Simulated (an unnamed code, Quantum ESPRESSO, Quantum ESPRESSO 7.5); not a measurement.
# Gate doping of honeycomb GaN, 2 layers, AB stacking

Aim: where the induced charge goes and how the bands change when honeycomb GaN, 2 layers, AB stacking is doped by a gate.

Main program and level: Quantum ESPRESSO 7.5; plane-wave DFT, PBE, GBRV ultrasoft pseudopotentials (geometry by the unnamed code with PAW datasets; geometry under PBE-D3(BJ)).

## Step 1: Starting point

The cell holds 4 atoms: 2 N and 2 Ga. Its edges and angles: a = 3.210 Å, b = 3.210 Å, c = 25.300 Å, α = 90.0°, β = 90.0°, γ = 120.0°. It derives from GaN. Vacuum lies along c.

Coordinates:

```cif
data_structure
_symmetry_space_group_name_H-M 'P 1'
_symmetry_Int_Tables_number 1
_cell_length_a 3.2100
_cell_length_b 3.2100
_cell_length_c 25.3000
_cell_angle_alpha 90.000
_cell_angle_beta 90.000
_cell_angle_gamma 120.000
_cell_volume 225.77
loop_
_atom_site_label
_atom_site_type_symbol
_atom_site_fract_x
_atom_site_fract_y
_atom_site_fract_z
_atom_site_occupancy
N1 N 0.66667 0.33333 0.43478 1
Ga2 Ga 0.33333 0.66667 0.43478 1
N3 N 0.00000 0.00000 0.56522 1
Ga4 Ga 0.66667 0.33333 0.56522 1
```

This sheet is a model structure: its symmetry is held, and its stability is not tested here.

## Step 2: Geometry from the unnamed code

A relaxation in the unnamed code fixes the structure of this slab for the runs on it.

Contents of input.yaml:

```yaml
crystal:
  lattice:
    - [3.21, 0.0, 0.0]
    - [-1.605, 2.7799415461, 0.0]
    - [0.0, 0.0, 25.3]
  atoms:
    - { symbol: "N", position: [0.6666666667, 0.3333333333, 0.4347826087] }
    - { symbol: Ga, position: [0.3333333333, 0.6666666667, 0.4347826087] }
    - { symbol: "N", position: [0.0, 0.0, 0.5652173913] }
    - { symbol: Ga, position: [0.6666666667, 0.3333333333, 0.5652173913] }
kpoints:
  mp_grid: { grid: [12, 12, 1] }
hamiltonian:
  xc: pbe
  dispersion: d3bj
scf:
  occupations: { method: fermi_dirac, width: 0.05 }
  convergence: { dr2_threshold: 1.0e-08 }
efield:
  axis: 3
  dipole_correction: true
  ramp_position: 0.97
  ramp_width: 0.04
relax:
  f_tol: 0.01
  cell: { fix: [c, alpha, beta] }
output:
  write_potential: true
  write_density: true
  volumetric_format: npy
```

Run with:

```sh
> dft run input.yaml --threads 4 --pin off --max-ram 8192MiB --backend cpu --events-out ev --progress --plain --runs-dir out
```

Numbers of over 12 decimals in the logs are rounded to 6 here.

The program printed:

```text
Warning: relax.cell: scf.convergence.dr2_threshold = 1e-8 eV is looser than the 4e-10 eV advised for a relaxation that steers and ends on the stress (1e-10 eV for each atom of the cell: 4). What an SCF threshold leaves in a stress goes as its square root, and in the free energy as the threshold itself, and one threshold admits the most on a small cell: [figures from the program's tests cut] Set scf.convergence.dr2_threshold to 4e-10 eV or tighter. The threshold is an SCF's pass mark: one that does not reach it within its budget of iterations ends unconverged, or closes short of it on a stop that the run arms, and scf.convergence.dr2_threshold's page says what that costs each kind of run
Engine: dft, aarch64-unknown-linux-gnu
Pseudopotentials: kind: paw
Pseudopotential: N, paw, valence charge 5, recommended cutoff 420 eV (normal), N.paw
Pseudopotential: Ga, paw, valence charge 13, recommended cutoff 420 eV (normal), Ga.paw
Functional definition: PBE
  parameter kappa = 0.804
  parameter beta = 0.066725
  exchange = pbe_x(kappa = kappa, mu = beta*pi^2/3)
  correlation = pbe_c(beta = beta)
Crystal: 4 atoms, lattice volume = 225.767 Å³
Basis set: ecut = 420 eV, 4477 PW (Γ), exchange–correlation on 48×48×360 points (8 copies of the dense FFT grid, shifted against one another)
Bands: 22, of which v1, the nominal top of the filled ones, is band 18 counted from 1 (17 counted from 0)
Symmetry: 6 space group operations
Space group: P3m1 (ITA 156), of the structure as read, at distance tolerance 6.1e-5 Å
k-points: 19 of 144 (time reversal used)
Non-local potential: N, projectors of the file, l = 0: 2, l = 1: 2, l = 2: 1
Non-local potential: Ga, projectors of the file, l = 0: 2, l = 1: 2, l = 2: 3, l = 3: 1
PAW form: soft (Blöchl's): semilocal exchange-correlation on the pseudo side does not see the compensation charge
PAW one-centre angular grid: N, 110 points (default); XC on 64 Gauss nodes
PAW one-centre angular grid: Ga, 590 points (default); XC on 64 Gauss nodes
Initial density: superposition of atomic densities (neutral atoms: chi_scale 0, normalization atom), corrected by the library's trained network
Initial wavefunctions: pseudopotential atomic-orbital guess
Functional: x = pbe(κ = 0.804, μ = 0.219515), c = pbe(β = 0.066725)
SCF iter   1: F=—  HF=-8334.998626 eV  |F-HF|=—  |Δ(HF+E_count)|=         —  Δρ=2.21e-3  dr2=3.07e-2  ethr=1.77e-3  p=-0.007 e·Å  D=-5.82e-3 V/Å  ΔV_dip=0.15 eV  dr2_dipole=3.01e-4  V_vac-E_F(+/−)=3.93/3.79 eV  ⟨swp⟩=6.5  Hψ=2072  notcnv=0
efield: sawtooth ramp at fractional position 0.9700 (set: `efield.ramp_position`, or a place that a band, a saddle search or an elastic batch's reference lends), width 0.0400; the density the first Hamiltonian is built on has a dipole p = -0.007 e·Å; the dipole correction subtracts the counter field D = -5.82e-3 V/Å, which shifts the + side's vacuum level by +0.15 eV against the − side's; the planar-averaged density in the ramp window peaks in size at 1.4e-5 e/Å³
preconditioner: auto → none  [insulator: Δε(μ)=1.762 eV  Ē_g=14.960 eV  σ=0.050 eV  W_gap=1.00  n_scr=16 (ndim 8)  ℏωp=14.8 eV  f_vac=0.718  D(μ)=0.00/eV (n_scr^D=0)  ε∞_Penn≈2.0]
SCF iter   2: F=—  HF=-8334.995227 eV  |F-HF|=—  |Δ(HF+E_count)|=   3.40e-3  Δρ=1.72e-3  dr2=1.51e-2  ethr=8.53e-5  p=-0.021 e·Å  D=-1.68e-2 V/Å  ΔV_dip=0.43 eV  dr2_dipole=2.24e-4  V_vac-E_F(+/−)=4.50/4.08 eV  ⟨swp⟩=3.0  Hψ=1022  notcnv=0
SCF iter   3: F=—  HF=-8334.991667 eV  |F-HF|=—  |Δ(HF+E_count)|=   3.56e-3  Δρ=4.93e-4  dr2=4.56e-4  ethr=4.18e-5  p=-0.014 e·Å  D=-1.13e-2 V/Å  ΔV_dip=0.29 eV  dr2_dipole=1.33e-5  V_vac-E_F(+/−)=4.33/4.04 eV  ⟨swp⟩=2.1  Hψ=619  notcnv=0
SCF iter   4: F=—  HF=-8334.992038 eV  |F-HF|=—  |Δ(HF+E_count)|=   3.71e-4  Δρ=2.63e-4  dr2=4.60e-4  ethr=1.27e-6  p=-0.019 e·Å  D=-1.55e-2 V/Å  ΔV_dip=0.39 eV  dr2_dipole=7.35e-5  V_vac-E_F(+/−)=4.43/4.04 eV  ⟨swp⟩=2.2  Hψ=776  notcnv=0
SCF iter   5: F=—  HF=-8334.991943 eV  |F-HF|=—  |Δ(HF+E_count)|=   9.51e-5  Δρ=5.40e-5  dr2=6.32e-6  ethr=1.27e-6  p=-0.016 e·Å  D=-1.28e-2 V/Å  ΔV_dip=0.32 eV  dr2_dipole=3.29e-7  V_vac-E_F(+/−)=4.42/4.10 eV  ⟨swp⟩=2.1  Hψ=544  notcnv=0
SCF iter   6: F=—  HF=-8334.991918 eV  |F-HF|=—  |Δ(HF+E_count)|=   2.51e-5  Δρ=3.33e-5  dr2=3.48e-6  ethr=1.76e-8  p=-0.016 e·Å  D=-1.31e-2 V/Å  ΔV_dip=0.33 eV  dr2_dipole=1.01e-7  V_vac-E_F(+/−)=4.43/4.09 eV  ⟨swp⟩=2.0  Hψ=761  notcnv=0
SCF iter   7: F=—  HF=-8334.991919 eV  |F-HF|=—  |Δ(HF+E_count)|=   5.89e-7  Δρ=7.31e-6  dr2=1.20e-7  ethr=9.68e-9  p=-0.016 e·Å  D=-1.30e-2 V/Å  ΔV_dip=0.33 eV  dr2_dipole=5.09e-10  V_vac-E_F(+/−)=4.43/4.10 eV  ⟨swp⟩=2.4  Hψ=728  notcnv=0
SCF iter   8: F=-8334.991919 eV  HF=-8334.991919 eV  |F-HF|=9.74e-9  |Δ(HF+E_count)|=   2.06e-7  Δρ=2.06e-6  dr2=6.37e-9  ethr=2.78e-11  p=-0.016 e·Å  D=-1.30e-2 V/Å  ΔV_dip=0.33 eV  dr2_dipole=6.99e-11  V_vac-E_F(+/−)=4.43/4.10 eV  ⟨swp⟩=7.0  Hψ=3046  notcnv=0
SCF 1 converged in 8 iterations: F = -8334.991919 eV  dr2 = 6.37e-9
  greatest PAW one-centre occupation: 0.996 electrons in one spin orbital (limit 2), on the Ga atom at site 1 (counted from 0), in its partial waves of l = 2
relax step   1: F+E_penalty+E_count = -8334.99191895 eV  Δ(F+E_penalty+E_count) = +0.000e0 eV  max|allowed force component| = 1.429e-1 eV/Å  Δτ_max = 0.0000 Å  P = -0.108 GPa  Ω = 225.767 Å³  fix = [c, alpha, beta]  reactions: c -0.205 GPa  (8 SCF iters, accepted)
Crystal: 4 atoms, lattice volume = 225.676 Å³
Initial density: handed on by an earlier stage of this run
Initial wavefunctions: those handed on with the density
iter 1 solved again at ethr=1.31e-3 eV; its pass at ethr=3.10e-3 eV (dr2=4.72e-1 eV) is discarded
SCF iter   1: F=—  HF=-8335.103873 eV  |F-HF|=—  |Δ(HF+E_count)|=         —  Δρ=1.51e-2  dr2=4.77e-1  ethr=1.31e-3  p=-0.016 e·Å  D=-1.30e-2 V/Å  ΔV_dip=0.33 eV  dr2_dipole=2.20e-3  V_vac-E_F(+/−)=4.45/4.12 eV  ⟨swp⟩=1.0  Hψ=2517  notcnv=0
efield: sawtooth ramp at fractional position 0.9700 (set: `efield.ramp_position`, or a place that a band, a saddle search or an elastic batch's reference lends), width 0.0400; the density the first Hamiltonian is built on has a dipole p = -0.016 e·Å; the dipole correction subtracts the counter field D = -1.30e-2 V/Å, which shifts the + side's vacuum level by +0.33 eV against the − side's; the planar-averaged density in the ramp window peaks in size at 7.6e-6 e/Å³
preconditioner: auto → none  [insulator: Δε(μ)=1.905 eV  Ē_g=15.316 eV  σ=0.050 eV  W_gap=1.00  n_scr=16 (ndim 8)  ℏωp=14.8 eV  f_vac=0.738  D(μ)=0.00/eV (n_scr^D=0)  ε∞_Penn≈1.9]
[...]
SCF iter   9: F=-8335.004825 eV  HF=-8335.004825 eV  |F-HF|=4.06e-10  |Δ(HF+E_count)|=   1.58e-8  Δρ=2.17e-6  dr2=6.08e-9  ethr=2.78e-11  p=-0.030 e·Å  D=-2.39e-2 V/Å  ΔV_dip=0.60 eV  dr2_dipole=2.38e-11  V_vac-E_F(+/−)=4.60/3.99 eV  ⟨swp⟩=9.0  Hψ=2984  notcnv=0
SCF 3 converged in 9 iterations: F = -8335.004825 eV  dr2 = 6.08e-9
relax step   3: F+E_penalty+E_count = -8335.00482526 eV  Δ(F+E_penalty+E_count) = -4.105e-3 eV  max|allowed force component| = 2.318e-2 eV/Å  Δτ_max = 0.0930 Å  P = +0.007 GPa  Ω = 225.754 Å³  energy of the carried Pulay correction = +8.000e-6 eV  fix = [c, alpha, beta]  reactions: c -0.068 GPa  (9 SCF iters, accepted)
[...]
relax step   4: F+E_penalty+E_count = -8335.00554915 eV  Δ(F+E_penalty+E_count) = -7.239e-4 eV  max|allowed force component| = 4.149e-3 eV/Å  Δτ_max = 0.0225 Å  P = +0.043 GPa  Ω = 225.756 Å³  energy of the carried Pulay correction = +7.037e-6 eV  fix = [c, alpha, beta]  reactions: c -0.021 GPa  (8 SCF iters, accepted)
[...]
relax step   5: F+E_penalty+E_count = -8335.00403605 eV  Δ(F+E_penalty+E_count) = +1.513e-3 eV  max|allowed force component| = 1.826e-2 eV/Å  Δτ_max = 0.0022 Å  P = -0.215 GPa  Ω = 226.877 Å³  energy of the carried Pulay correction = -6.671e-4 eV  fix = [c, alpha, beta]  (7 SCF iters, rejected (line search))
[...]
relax step   6: F+E_penalty+E_count = -8335.00550390 eV  Δ(F+E_penalty+E_count) = +4.525e-5 eV  max|allowed force component| = 1.430e-3 eV/Å  Δτ_max = 0.0048 Å  P = -0.002 GPa  Ω = 225.986 Å³  energy of the carried Pulay correction = -1.316e-4 eV  fix = [c, alpha, beta]  reactions: c -0.013 GPa  (7 SCF iters, accepted)
Initial wavefunctions: pseudopotential atomic-orbital guess (no wavefunctions were taken with the density)
iter 1 solved again at ethr=5.07e-8 eV; its pass at ethr=3.10e-3 eV (dr2=1.83e-5 eV) is discarded
SCF iter   1: F=—  HF=-8335.004581 eV  |F-HF|=—  |Δ(HF+E_count)|=         —  Δρ=5.77e-5  dr2=1.63e-7  ethr=5.07e-8  p=-0.031 e·Å  D=-2.46e-2 V/Å  ΔV_dip=0.62 eV  dr2_dipole=2.67e-10  V_vac-E_F(+/−)=4.60/3.98 eV  ⟨swp⟩=4.3  Hψ=3701  notcnv=0
efield: sawtooth ramp at fractional position 0.9700 (set: `efield.ramp_position`, or a place that a band, a saddle search or an elastic batch's reference lends), width 0.0400; the density the first Hamiltonian is built on has a dipole p = -0.031 e·Å; the dipole correction subtracts the counter field D = -2.46e-2 V/Å, which shifts the + side's vacuum level by +0.62 eV against the − side's; the planar-averaged density in the ramp window peaks in size at 9.3e-6 e/Å³
preconditioner: auto → none  [insulator: Δε(μ)=1.682 eV  Ē_g=15.064 eV  σ=0.050 eV  W_gap=1.00  n_scr=16 (ndim 8)  ℏωp=14.8 eV  f_vac=0.727  D(μ)=0.00/eV (n_scr^D=0)  ε∞_Penn≈2.0]
SCF iter   2: F=—  HF=-8335.005223 eV  |F-HF|=—  |Δ(HF+E_count)|=   6.42e-4  Δρ=2.89e-5  dr2=4.20e-8  ethr=4.52e-10  p=-0.031 e·Å  D=-2.46e-2 V/Å  ΔV_dip=0.62 eV  dr2_dipole=2.19e-10  V_vac-E_F(+/−)=4.60/3.98 eV  ⟨swp⟩=2.6  Hψ=764  notcnv=0
SCF iter   3: F=—  HF=-8335.005602 eV  |F-HF|=—  |Δ(HF+E_count)|=   3.79e-4  Δρ=3.04e-6  dr2=2.31e-8  ethr=1.17e-10  p=-0.031 e·Å  D=-2.46e-2 V/Å  ΔV_dip=0.62 eV  dr2_dipole=3.78e-9  V_vac-E_F(+/−)=4.60/3.98 eV  ⟨swp⟩=3.1  Hψ=800  notcnv=0
SCF iter   4: F=-8335.005614 eV  HF=-8335.005614 eV  |F-HF|=3.54e-7  |Δ(HF+E_count)|=   1.17e-5  Δρ=4.50e-7  dr2=1.63e-9  ethr=2.78e-11  p=-0.031 e·Å  D=-2.46e-2 V/Å  ΔV_dip=0.62 eV  dr2_dipole=2.87e-10  V_vac-E_F(+/−)=4.60/3.98 eV  ⟨swp⟩=10.4  Hψ=3447  notcnv=0
SCF 7 converged in 4 iterations: F = -8335.005614 eV  dr2 = 1.63e-9
relax step   7: F+E_penalty+E_count = -8335.00561435 eV  Δ(F+E_penalty+E_count) = -1.105e-4 eV  max|allowed force component| = 1.434e-3 eV/Å  Δτ_max = 0.0000 Å  P = -0.003 GPa  Ω = 225.986 Å³  fix = [c, alpha, beta]  reactions: c -0.006 GPa  stress off target by 1.63e-3 GPa on what of the cell is left free  SCF on the basis re-selected at this cell (its energy is not comparable with the rows above)  (4 SCF iters)
basis re-selected at this cell: Δ(F+E_penalty+E_count) = -1.105e-4 eV, ΔP = -0.001 GPa vs the last step (what re-selecting the basis moved, of the pressure what is left beyond the Pulay correction that the steps carried, after the strain that the cell walked since its last selection, with what the two solves' SCF thresholds leave and, on support functions, any second-order correction that the steps lacked; it is no m [...]
WARN: The output density's exchange-correlation potential varies sharply where the density is thin. Do not read a vacuum level from v_tot or v_xc, or from such a field of the output density. On a cell that repeats whose density bears no net charge and no dipole along the vacuum's axis use v_es (v_loc + v_h of the components); under efield.dipole_correction with no amplitude use v_es + v_field, which holds any externa [...]
SCF converged after 4 iterations
Free energy (F): -8335.005614 eV
Harris-Foulkes:  -8335.005614 eV  (|F-HF|=3.54e-7)
Internal energy: -8335.005614 eV  (E = F + TS)
E sigma→0 (E₀):  -8335.005614 eV
Fermi energy:    -1.305090 eV
Dipole field:    D = -0.024626 V/Å  (p = -0.030755 e·Å, saw-weighted, corrected)
Work function:   Φ+ = 4.6029 eV   Φ− = 3.9799 eV
Levels:          The Fermi level and band energies are counted from a zero that moves with the ramp; work functions are not
--- Per-component energies (eV) ---
  E_band       = -435.241376
  E_kinetic    = 489.928222
  E_local      = -38430.825423  (includes V_loc(G=0)·N_el)
  E_nonlocal   = 946.131499
  E_hartree    = 18846.734762
  E_xc         = -255.850118
  E_vxc        = -265.551595  (∫ρ·V_xc dr)
  E_paw        = -4237.135277  (= ΣΔE_a)
  E_vpaw       = -868.620192  (= ΣTr[D̂ρ^β])
  E_aug_tail   = -0.000094  (compensation charges beyond the density's cutoff)
  E_efield     = 0.000379  (sawtooth field / dipole correction)
  E_vefield    = 0.222717  (∫n·V_field dr)
  E_ewald      = 14306.575934
  E_disp       = -0.565498  (pairwise vdW)
  E_smearing   = -0.000000  (= −TS)
  E_closure    = 0.000000  (closes the sum)
  Σ components = -8335.005614   (vs F -8335.005614, Δ=0.00e0)
--- Forces (eV/Å), atoms counted from 1 ---
  atom   1  N      0.00000000    -0.00000000     0.00086786
  atom   2  Ga     0.00000000     0.00000000     0.00144149
  atom   3  N     -0.00000000    -0.00000000    -0.00091510
  atom   4  Ga     0.00000000     0.00000000    -0.00136306
  max |Σ_I F_I| component: 3.12e-5 eV/Å
--- Stress (GPa, compression-positive) ---
       -0.001634       0.000000       0.000000
        0.000000      -0.001634       0.000000
        0.000000       0.000000      -0.005771
  P = ⅓ Tr σ = -0.0030 GPa (-0.030 kbar)
--- Band table (eV; the first three rows and the last of 19) ---
  k-point 0: bands = [... 14 lower, -2.9844, -2.9844, -2.4449, -2.4449, -0.5146, 0.8729, 2.3530, 2.9501]
  k-point 1: bands = [... 14 lower, -3.5200, -3.1278, -3.0324, -2.5856, -0.0118, 1.2585, 2.5100, 3.1033]
  k-point 2: bands = [... 14 lower, -4.2802, -3.5183, -3.4973, -2.9489, 0.8210, 1.9106, 2.9194, 3.4932]
  k-point 18: bands = [... 14 lower, -6.9328, -6.4174, -2.8330, -2.1972, 2.1414, 3.1508, 4.5603, 5.3755]
--- Relaxed structure (6 steps of the walk, 5 accepted, 1 SCFs on fresh bases) ---
  F+E_penalty+E_count = -8335.00561435 eV   max|allowed force component| = 1.434e-3 eV/Å   (the final SCF, on the basis selected at the relaxed cell)
  cell:  # Å, volume = 225.9857 Å³
    - [3.211552, 1.148638307104692e-19, 0]
    - [-1.605776, 2.781286, 0]
    - [0, 0, 25.3]
  atoms:
    - { symbol: N, position: [0.666667, 0.333333, 0.439236] }
    - { symbol: Ga, position: [0.333333, 0.666667, 0.439753] }
    - { symbol: N, position: [-2.312964634743448e-17, -1.8503717076008893e-17, 0.561232] }
    - { symbol: Ga, position: [0.666667, 0.333333, 0.559778] }
```

Wall time 14 s (4 threads of Arm Neoverse V2, shared host); peak memory 0.51 GiB; 51 s of CPU time.

Relaxation path:

```tsv
step	energy less that of the first step (eV)	largest force component (eV/Å)	pressure (GPa)	volume (Å³)
1	0.0000	0.1429	-0.11	225.77
2	-0.0088	0.0880	0.20	225.68
3	-0.0129	0.0232	0.01	225.75
4	-0.0136	0.0041	0.04	225.76
5	-0.0121	0.0183	-0.22	226.88
6	-0.0136	0.0014	0.00	225.99
7*	-0.0137	0.0014	0.00	225.99
```

Relaxation steps marked * repeat the geometry before them on a plane-wave basis chosen anew for their cell, so energy and pressure can jump there. Relaxation step 5 was tried and not accepted.

```tsv
cell as run	before	after	change
a (Å)	3.210	3.212	+0.0 %
b (Å)	3.210	3.212	+0.0 %
```

The atoms that moved most (Å, along periodic axes as changes of fractional coordinates times the final cell, across vacuum about the mean position):

```tsv
atom	dx	dy	dz	length
Ga4	0.000	0.000	-0.138	0.138
Ga2	0.000	0.000	0.126	0.126
N1	0.000	0.000	0.113	0.113
N3	0.000	0.000	-0.101	0.101
```

The relaxed structure:

```xyz
4
Lattice="3.2116 0.0000 0.0000 -1.6058 2.7813 0.0000 0.0000 0.0000 25.3000" Properties=species:S:1:pos:R:3
N     1.6058    0.9271   11.1127
Ga    0.0000    1.8542   11.1258
N     0.0000    0.0000   14.1992
Ga    1.6058    0.9271   14.1624
```

This step gave:

```
free energy                                                      : -8335.0056 eV
Fermi energy                                                     : -1.305 eV
gap by band count                                                : 1.683 eV
symmetry operations                                              : 6
dipole along the normal                                          : -0.03075 e·Å
vacuum level at the upper face over a Fermi level inside the gap : 4.603 eV
vacuum level at the lower face over a Fermi level inside the gap : 3.980 eV
```

(Continued in part 2 of 8.)

[Logs are printed without paths, hosts, clocks, repeated set-up lines and the standing remarks that a program may print on its own settings, such as how far it seeks lower states.]

[Hosts, paths, dates, database ids (printed as entryN), source tags and the programs' standing remarks are cut or masked in the printed files.]

[Maps of the electrostatic potential energy from the unnamed code leave out the sawtooth potential of an applied field or a dipole correction, so their vacuum need not be flat; planar profiles and work functions include it.]
